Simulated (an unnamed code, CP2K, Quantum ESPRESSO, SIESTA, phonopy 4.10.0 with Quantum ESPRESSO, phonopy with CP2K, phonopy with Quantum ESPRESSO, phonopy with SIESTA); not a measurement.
# SnTe2 (P-6m2): frozen phonons in the unit cell

Wanted: relaxed cell and Γ modes of SnTe2 (P-6m2), from more than one program.

Method: DFT LDA, scalar-relativistic, plane waves, PAW (first level), in the unnamed code.

Most raw output is cut from this account.

## Step 1: The starting structure

The cell holds 3 atoms: 1 Sn and 2 Te. Its edges and angles: a = 4.030 Å, b = 4.030 Å, c = 20.000 Å, α = 90.0°, β = 90.0°, γ = 120.0°. Vacuum lies along c.

As a file:

```cif
data_structure
_symmetry_space_group_name_H-M 'P 1'
_symmetry_Int_Tables_number 1
_cell_length_a 4.0300
_cell_length_b 4.0300
_cell_length_c 20.0000
_cell_angle_alpha 90.000
_cell_angle_beta 90.000
_cell_angle_gamma 120.000
_cell_volume 281.30
loop_
_atom_site_label
_atom_site_type_symbol
_atom_site_fract_x
_atom_site_fract_y
_atom_site_fract_z
_atom_site_occupancy
Sn1 Sn 0.33333 0.66667 0.50000 1
Te2 Te 0.66667 0.33333 0.59000 1
Te3 Te 0.66667 0.33333 0.41000 1
```

## Step 2: A probe with smearing

A cheap run with smearing and empty bands tells whether the crystal has a gap, which sets the smearing width and the k meshes later on.

Input file input.yaml:

```yaml
crystal:
  lattice:
    - [4.03, 0.0, 0.0]
    - [-2.015, 3.49008, 0.0]
    - [0.0, 0.0, 20.0]
  atoms:
    - { symbol: Sn, position: [0.333333, 0.666667, 0.5] }
    - { symbol: Te, position: [0.666667, 0.333333, 0.59] }
    - { symbol: Te, position: [0.666667, 0.333333, 0.41] }
  periodic: [true, true, false]
kpoints:
  mp_grid: { grid: [6, 6, 1] }
hamiltonian:
  xc: lda
scf:
  occupations: { method: gaussian, width: 0.1 }
output:
  forces: true
  stress: true
  eigenvalues: true
```

On the command line:

```console
dft run input.yaml --threads 2 --pin off --max-ram 5120MiB --backend cpu --events-out ev --progress --plain --runs-dir out
```

It took 2.4 s on 2 threads of Intel Xeon 6975P-C (Granite Rapids), shared host; peak memory 0.58 GiB; 4.5 s of CPU time.

Numbers from this step:

```yaml
gap_on_the_k_mesh: 0 eV
area_per_atom: 4.688 Å²
```

No gap opens on this mesh, so smearing is kept.

## Step 3: Rough relaxation

The start is far from rest, so a first relaxation with loose thresholds takes it most of the way.

Changes to input.yaml since step 2:

```diff
@@ -20 +20,6 @@
   eigenvalues: true
+relax:
+  adjacent_minimum: "off"
+  f_tol: 0.05
+  max_steps: 80
+  cell: { stress_2d_tol: 0.02 }
```

Wall time 31 s (2 threads); peak memory 0.66 GiB.

The steps of the relaxation:

```csv
step,energy less that of the first step (eV),largest force component (eV/Å),volume (Å³)
1,0.0000,0.8240,436.02
2,-0.0984,0.2081,420.78
3,-0.2013,0.0267,398.68
4,-0.3639,0.2521,359.04
5,-0.2427,0.1330,322.27
6,-0.3578,0.2514,348.62
7,-0.3747,0.0457,353.92
8,-0.3750,0.0026,354.64
9*,-0.3724,0.0018,354.64
10,-0.3724,0.0019,354.48
11*,-0.3724,0.0019,354.48
```

Relaxation steps marked * repeat the geometry before them on a plane-wave basis chosen anew for their cell, so energy and pressure can jump there. Relaxation steps 5, 6 were tried and not accepted.

Forces are held to the 12 operations that the run works with; a distortion that breaks them can't arise in this run.

```csv
cell as run,before,after,change
a (Å),4.030,3.634,-9.8 %
b (Å),4.030,3.634,-9.8 %
```

The atoms that moved most (Å, along periodic axes as changes of fractional coordinates times the final cell, across vacuum about the mean position):

```csv
atom,dx,dy,dz,length
Te3,0.000,0.000,-0.379,0.379
Te2,0.000,0.000,0.379,0.379
```

Final coordinates:

```cif
data_structure
_symmetry_space_group_name_H-M 'P 1'
_symmetry_Int_Tables_number 1
_cell_length_a 3.6337
_cell_length_b 3.6337
_cell_length_c 31.0000
_cell_angle_alpha 90.000
_cell_angle_beta 90.000
_cell_angle_gamma 120.000
_cell_volume 354.48
loop_
_atom_site_label
_atom_site_type_symbol
_atom_site_fract_x
_atom_site_fract_y
_atom_site_fract_z
_atom_site_occupancy
Sn1 Sn 0.33333 0.66667 0.32258 1
Te2 Te 0.66667 0.33333 0.39286 1
Te3 Te 0.66667 0.33333 0.25230 1
```

Worked out from the results:

```
area per atom : 3.812 Å²
```

## Step 4: Relaxation

Harmonic phonons need atoms free of forces, and the cell at zero pressure is wanted, so the reference level first brings cell and atoms to rest.

input.yaml, the sections that differ from step 3:

```yaml
crystal:
  lattice:
    - [3.6337194735, 0.0, 0.0]
    - [-1.8168597367, 3.1468933743, 0.0]
    - [0.0, 0.0, 31.0]
  atoms:
    - { symbol: Sn, position: [0.3333333333, 0.6666666667, 0.3225806452] }
    - { symbol: Te, position: [0.6666666667, 0.3333333333, 0.3928595931] }
    - { symbol: Te, position: [0.6666666667, 0.3333333333, 0.2523016972] }
  periodic: [true, true, false]
kpoints:
  mp_grid: { grid: [15, 15, 1] }
relax:
  adjacent_minimum: "off"
  f_tol: 0.005
  max_steps: 80
  cell: { stress_2d_tol: 0.02 }
# hamiltonian, scf, output: as in step 3
```

Wall time 52 s (2 threads); peak memory 0.75 GiB.

Relaxation path:

```csv
step,energy less that of the first step (eV),largest force component (eV/Å),volume (Å³)
1,0.0000,0.1600,371.80
2,-0.0150,0.0893,377.40
3,-0.0184,0.0067,381.29
4,-0.0185,0.0066,382.89
5,-0.0185,0.0022,382.69
6*,-0.0192,0.0024,382.69
```

Relaxation steps marked * repeat the geometry before them on a plane-wave basis chosen anew for their cell, so energy and pressure can jump there.

Forces are held to the 12 operations that the run works with; a distortion that breaks them can't arise in this run.

```csv
cell as run,before,after,change
a (Å),3.634,3.687,+1.5 %
b (Å),3.634,3.687,+1.5 %
```

The atoms that moved most (Å, along periodic axes as changes of fractional coordinates times the final cell, across vacuum about the mean position):

```csv
atom,dx,dy,dz,length
Te3,0.000,0.000,0.063,0.063
Te2,0.000,0.000,-0.063,0.063
```

Final coordinates:

```
Sn Te
1.0
     3.68655    0.00000    0.00000
    -1.84327    3.19264    0.00000
     0.00000    0.00000   32.51459
Sn Te
1 2
Direct
  0.33333 0.66667 0.30755
  0.66667 0.33333 0.37261
  0.66667 0.33333 0.24250
```

Numbers from this step:

| Property | Result |
| --- | --- |
| area per atom | 3.923 Å² |

## Step 5: Tight relaxation

Linear response wants forces and stress near zero, so the relaxation is tightened. Mesh or smearing change with it, which can move the cell a little.

Input file input.yaml:

```yaml
crystal:
  lattice:
    - [3.686548508, 0.0, 0.0]
    - [-1.843274254, 3.1926446602, 0.0]
    - [0.0, 0.0, 32.5145895458]
  atoms:
    - { symbol: Sn, position: [0.3333333333, 0.6666666667, 0.3075542438] }
    - { symbol: Te, position: [0.6666666667, 0.3333333333, 0.3726126838] }
    - { symbol: Te, position: [0.6666666667, 0.3333333333, 0.2424958038] }
  periodic: [true, true, false]
kpoints:
  mp_grid: { grid: [15, 15, 1] }
hamiltonian:
  xc: lda
scf:
  occupations: { method: methfessel_paxton, width: 0.15 }
output:
  forces: true
  stress: true
  eigenvalues: true
  write_density: true
  write_potential: true
  elf: true
  volumetric_format: npy
relax:
  adjacent_minimum: "off"
  f_tol: 0.001
  max_steps: 60
  cell: { stress_2d_tol: 0.002 }
```

Wall time 39 s (2 threads); peak memory 0.77 GiB.

Little changed from the start: no atom moved by 0.005 Å and no cell edge by 0.1 %.

## Step 6: Reference phonons by linear response

Linear response needs no supercell and no finite shift, so it serves as the reference.

Input file input.yaml:

```yaml
crystal:
  lattice:
    - [3.6863195824, 0.0, 0.0]
    - [-1.8431597912, 3.1924464049, 0.0]
    - [0.0, 0.0, 32.5145895458]
  atoms:
    - { symbol: Sn, position: [0.3333333333, 0.6666666667, 0.3075542438] }
    - { symbol: Te, position: [0.6666666667, 0.3333333333, 0.3725921383] }
    - { symbol: Te, position: [0.6666666667, 0.3333333333, 0.2425163493] }
  periodic: [true, true, false]
kpoints:
  mp_grid: { grid: [15, 15, 1] }
hamiltonian:
  xc: lda
scf:
  occupations: { method: fermi_dirac, width: 0.1 }
output:
  eigenvalues: true
phonons:
  method: dfpt
```

Elapsed: 2.8 min, on 2 threads; peak memory 2.4 GiB; 5.5 min of CPU time.

Numbers from this step:

```
sum-rule residual before enforcement             : 4.66e-4 eV/Å²
highest optical zone-centre mode (no LO-TO term) : 119.2 cm⁻¹
lowest optical zone-centre mode                  : 61.25 cm⁻¹
```

No LO-TO term; unit eigenvectors of the mass-weighted matrix. The modes at Γ (shares of kinetic energy by element, %):

```csv
mode,frequency (cm⁻¹),Sn %,Te %
1,0.0,32,68
2,0.0,32,68
3,0.0,32,68
4,61.2,0,100
5,61.2,0,100
6,94.2,68,32
7,94.2,68,32
8,106.0,0,100
9,119.2,68,32
```

Displacements in mode 5 (61.2 cm⁻¹), the largest set to 1:
```
Sn1  0.00  0.00  0.00
Te2 -0.09  1.00  0.00
Te3  0.09 -1.00  0.00
```

Displacements in mode 8 (106.0 cm⁻¹), the largest set to 1:
```
Sn1  0.00  0.00  0.00
Te2  0.00  0.00 -1.00
Te3  0.00  0.00  1.00
```

The lowest optical mode at Γ lies at 61 cm⁻¹.

## Step 7: Relaxing the cell, Quantum ESPRESSO LDA

A level has its own equilibrium cell, which is sought here; levels that aren't relaxed below take the first one's cell. Plane waves with JTH PAW potentials: the basis doesn't move with the atoms and converges with the cutoff.

This step: DFT LDA, scalar-relativistic, plane waves, JTH PAW pseudopotentials (Quantum ESPRESSO 7.5).

Input file relax.py:

```python
import os
import numpy as np
from ase.io import read, write
from ase.calculators.espresso import Espresso, EspressoProfile
from ase.constraints import FixSymmetry
from ase.optimize import BFGS
from ase.filters import FrechetCellFilter

def calculator(label):
    return Espresso(profile=EspressoProfile(command='mpirun -n 2 pw.x -nk 2', pseudo_dir=os.path.abspath('pseudo')), directory=label,
                    pseudopotentials={'Sn': 'Sn.upf', 'Te': 'Te.upf'}, kpts=(15, 15, 1),
                    input_data=dict(ecutwfc=54.0, ecutrho=270.0, occupations='smearing', smearing='fd', degauss=0.00735, conv_thr=1e-10,
                                    mixing_beta=0.7, electron_maxstep=200, tprnfor=True, tstress=True))

atoms = read('POSCAR')
atoms.set_constraint(FixSymmetry(atoms, symprec=1e-3))
atoms.calc = calculator('relax')
opt = BFGS(FrechetCellFilter(atoms, mask=[1, 1, 0, 0, 0, 1]), trajectory='relax.traj')
if not opt.run(fmax=0.002, steps=80):
    raise RuntimeError('relaxation not converged')
print('cell', atoms.cell.cellpar().round(4), 'volume per atom', round(atoms.get_volume() / len(atoms), 4))
```

Input file POSCAR:

```
Sn Te
 1.0000000000000000
     3.6863195824412083   -0.0000000000000000    0.0000000000000000
    -1.8431597912206041    3.1924464048621308    0.0000000000000000
     0.0000000000000000    0.0000000000000000   32.5145895457999998
 Sn  Te 
   1   2
Direct
  0.3333333333333334  0.6666666666666666  0.3075542438000000
  0.6666666666666667  0.3333333333333333  0.3725921382922253
  0.6666666666666667  0.3333333333333333  0.2425163493077748
```

On the command line:

```console
python relax.py
```

Little changed from the start: no atom moved by 0.005 Å and no cell edge by 0.1 %.

Numbers from this step:

```
area per atom : 3.924 Å²
```

The cutoff is raised for this step, since the stress converges more slowly than the forces and a low one would shrink the cell.

## Step 8: Displaced cells, Quantum ESPRESSO LDA (own cell)

At the zone centre all cells move alike, so single atoms of the unit cell are moved, by 0.01 Å along the few directions that symmetry leaves unlike. In this tall cell the chosen directions point almost along c, so the in-plane shifts are only some thousandths of an Å and the in-plane and shear modes carry more noise.

Input file forces.py:

```python
import os
import numpy as np
from ase.io import read, write
from ase.calculators.espresso import Espresso, EspressoProfile
from glob import glob

def calculator(label):
    return Espresso(profile=EspressoProfile(command='mpirun -n 2 pw.x -nk 2', pseudo_dir=os.path.abspath('pseudo')), directory=label,
                    pseudopotentials={'Sn': 'Sn.upf', 'Te': 'Te.upf'}, kpts=(15, 15, 1),
                    input_data=dict(ecutwfc=40.0, ecutrho=200.0, occupations='smearing', smearing='fd', degauss=0.00735, conv_thr=1e-10,
                                    mixing_beta=0.7, electron_maxstep=200, tprnfor=True, tstress=False))

forces = []
for name in sorted(glob('POSCAR-*')):
    atoms = read(name, format='vasp')
    atoms.calc = calculator(name.replace('POSCAR', 'disp'))
    forces.append(atoms.get_forces())
    print(name, 'energy', round(atoms.get_potential_energy(), 6), 'eV  largest force', round(float(abs(forces[-1]).max()), 5), 'eV/A', flush=True)
np.save('forces.npy', np.array(forces))
```

Input file POSCAR:

```
Sn Te
 1.0000000000000000
     3.6869650272139283    0.0000000000000000    0.0000000000000000
    -1.8434825136069641    3.1930053764320458    0.0000000000000000
     0.0000000000000000    0.0000000000000000   32.5145894999999996
 Sn  Te 
   1   2
Direct
  0.3333333333333333  0.6666666666666666  0.3075542000000000
  0.6666666666666666  0.3333333333333333  0.3726203500000000
  0.6666666666666666  0.3333333333333333  0.2424880500000000
```

Input file displace.py:

```python
import phonopy
from phonopy.interface.calculator import read_crystal_structure, write_supercells_with_displacements

cell, info = read_crystal_structure('POSCAR', interface_mode='vasp')
ph = phonopy.Phonopy(cell, supercell_matrix=[1, 1, 1], primitive_matrix='P')
ph.generate_displacements(distance=0.01)
write_supercells_with_displacements('vasp', ph.supercell, ph.supercells_with_displacements)
ph.save('phonopy_disp.yaml')
print(len(ph.supercells_with_displacements), 'displaced supercells of', len(ph.supercell), 'atoms')
```

On the command line:

```console
python displace.py
python forces.py
```

Hardware: 2 MPI ranks.

The largest force components lie between 0.035 and 0.042 eV/Å. The forces are taken at 40 Ry, well under the cutoff of the relaxation, so they carry a larger basis error.

## Step 9: From forces to phonons, Quantum ESPRESSO LDA (own cell)

Forces over shifts give the constants, symmetry fills in the rest, and the drift of the forces is removed so that the acoustic modes vanish at Γ.

Input file phonons.py:

```python
import numpy as np
import phonopy

ph = phonopy.load('phonopy_disp.yaml', produce_fc=False, is_nac=False)
f = np.load('forces.npy')
ph.forces = f - f.mean(axis=1, keepdims=True)
ph.produce_force_constants()
ph.symmetrize_force_constants()
ph.run_qpoints([[0, 0, 0]])
print('THz', np.round(ph.qpoints.frequencies[0], 3))
ph.set_irreps([0, 0, 0], degeneracy_tolerance=0.05)
ph.show_irreps()
```

On the command line:

```console
python phonons.py
```

Numbers from this step:

```yaml
highest_optical_zone_centre_mode_no_lo_to_term: 118.5 cm⁻¹
lowest_optical_zone_centre_mode: 61.21 cm⁻¹
```

No LO-TO term; unit eigenvectors of the mass-weighted matrix. The modes at Γ (shares of kinetic energy by element, %):

```csv
mode,frequency (cm⁻¹),Sn %,Te %
1,0.0,32,68
2,0.0,32,68
3,0.0,32,68
4,61.2,0,100
5,61.2,0,100
6,94.6,68,32
7,94.6,68,32
8,105.6,0,100
9,118.5,68,32
```

The highest optical mode goes from 119.2 cm⁻¹ in the first level to 118.5 cm⁻¹ in its own cell, of the same volume.

## Step 10: Side by side: unnamed-code LDA and Quantum ESPRESSO LDA JTH PAW 40 (own cell)

Modes are matched by rank at each shared wavevector, so modes of unlike symmetry can be paired where their order differs.

Worked out from the results:

* root-mean-square difference: 0.4 cm⁻¹
* largest difference: 0.77 cm⁻¹

Mode numbers are those of the first run; the acoustic modes at Γ are left out. Frequencies side by side, by row:

```csv
q (reciprocal lattice),mode,unnamed-code LDA (cm⁻¹),Quantum ESPRESSO LDA JTH PAW 40 (own cell) (cm⁻¹)
0 0 0,4,61.25,61.21
0 0 0,5,61.25,61.21
0 0 0,6,94.23,94.57
0 0 0,7,94.23,94.57
0 0 0,8,106,105.6
0 0 0,9,119.2,118.5
```

The largest difference on the solved modes is 0.77 cm⁻¹, 0.65 % of the first level's highest frequency.

## Step 11: Relaxing the atoms, SIESTA LDA DZP

The cell is kept, and the atoms are brought to rest at this level, so that the force constants belong to its own geometry. Strictly confined atomic orbitals (DZP) keep the basis small; forces then carry an error of the basis and a ripple from the real-space grid.

This step: DFT LDA, numerical atomic orbitals (DZP), PseudoDojo norm-conserving pseudopotentials converted to PSML (SIESTA 5.4.2).

Input file relax.py:

```python
import os
import numpy as np
from ase.io import read, write
from ase.units import Rydberg
from ase.calculators.siesta import Siesta
from ase.calculators.siesta.parameters import Species
from ase.constraints import FixSymmetry
from ase.optimize import BFGS

def calculator(label):
    return Siesta(label='siesta', directory=label, command='mpirun -n 2 siesta < PREFIX.fdf > PREFIX.out', xc='PW92', basis_set='DZP',
                  energy_shift=0.005 * Rydberg, mesh_cutoff=800 * Rydberg, spin='non-polarized', pseudo_path=os.path.abspath('pseudo'), symlink_pseudos=True,
                  species=[Species(symbol=e, basis_set='DZP', pseudopotential=e + '.psml') for e in ['Sn', 'Te']],
                  fdf_arguments={'kgrid.MonkhorstPack': ['15 0 0 0.0', '0 15 0 0.0', '0 0 1 0.0'], 'SCF.DM.Tolerance': 1e-6, 'MaxSCFIterations': 200, 'SCF.MustConverge': True,
                                 'ElectronicTemperature': '0.1 eV', 'SCF.Mixer.Weight': 0.2, 'SCF.Mixer.History': 8, 'Diag.ParallelOverK': True,
                                 'Grid.CellSampling': ['0.5 0.5 0.0', '0.5 0.0 0.5', '0.0 0.5 0.5']})

atoms = read('POSCAR')
atoms.set_constraint(FixSymmetry(atoms, symprec=1e-3))
atoms.calc = calculator('relax')
opt = BFGS(atoms, trajectory='relax.traj')
if not opt.run(fmax=0.002, steps=80):
    raise RuntimeError('relaxation not converged')
print('cell', atoms.cell.cellpar().round(4), 'volume per atom', round(atoms.get_volume() / len(atoms), 4))
```

Input file POSCAR:

```
Sn Te
 1.0000000000000000
     3.6863195824412083   -0.0000000000000000    0.0000000000000000
    -1.8431597912206041    3.1924464048621308    0.0000000000000000
     0.0000000000000000    0.0000000000000000   32.5145895457999998
 Sn  Te 
   1   2
Direct
  0.3333333333333334  0.6666666666666666  0.3075542438000000
  0.6666666666666667  0.3333333333333333  0.3725921382922253
  0.6666666666666667  0.3333333333333333  0.2425163493077748
```

On the command line:

```console
python relax.py
```

Hardware: 2 MPI ranks.

Step by step:

```csv
step,energy less that of the first step (eV),largest force (eV/Å)
1,0.0000,0.4180
2,-0.0048,0.3827
3,-0.0318,0.0514
4,-0.0324,0.0094
5,-0.0324,0.0002
```

The atoms that moved most (Å):

```csv
atom,dx,dy,dz,length
Te2,0.000,0.000,0.083,0.083
Te3,0.000,0.000,-0.083,0.083
```

The relaxed structure:

```xyz
3
Lattice="3.6863 0.0000 0.0000 -1.8432 3.1924 0.0000 0.0000 0.0000 32.5146" Properties=species:S:1:pos:R:3
Sn    0.0000    2.1283   10.0000
Te    1.8432    1.0641   12.1977
Te    1.8432    1.0641    7.8023
```

Numbers from this step:

```
area per atom : 3.923 Å²
```

The free energy falls by 10.8 meV an atom, and the optimiser's largest gradient ends at 2.3e-4 eV/Å.

(Continued in part 2 of 2.)

[Host names and launcher messages were left out of these logs when they were recorded.]

[Logs are printed without paths, hosts, clocks, repeated set-up lines and the standing remarks that a program may print on its own settings, such as how far it seeks lower states.]

[Hosts, paths, dates, database ids (printed as entryN), source tags and the programs' standing remarks are cut or masked in the printed files.]
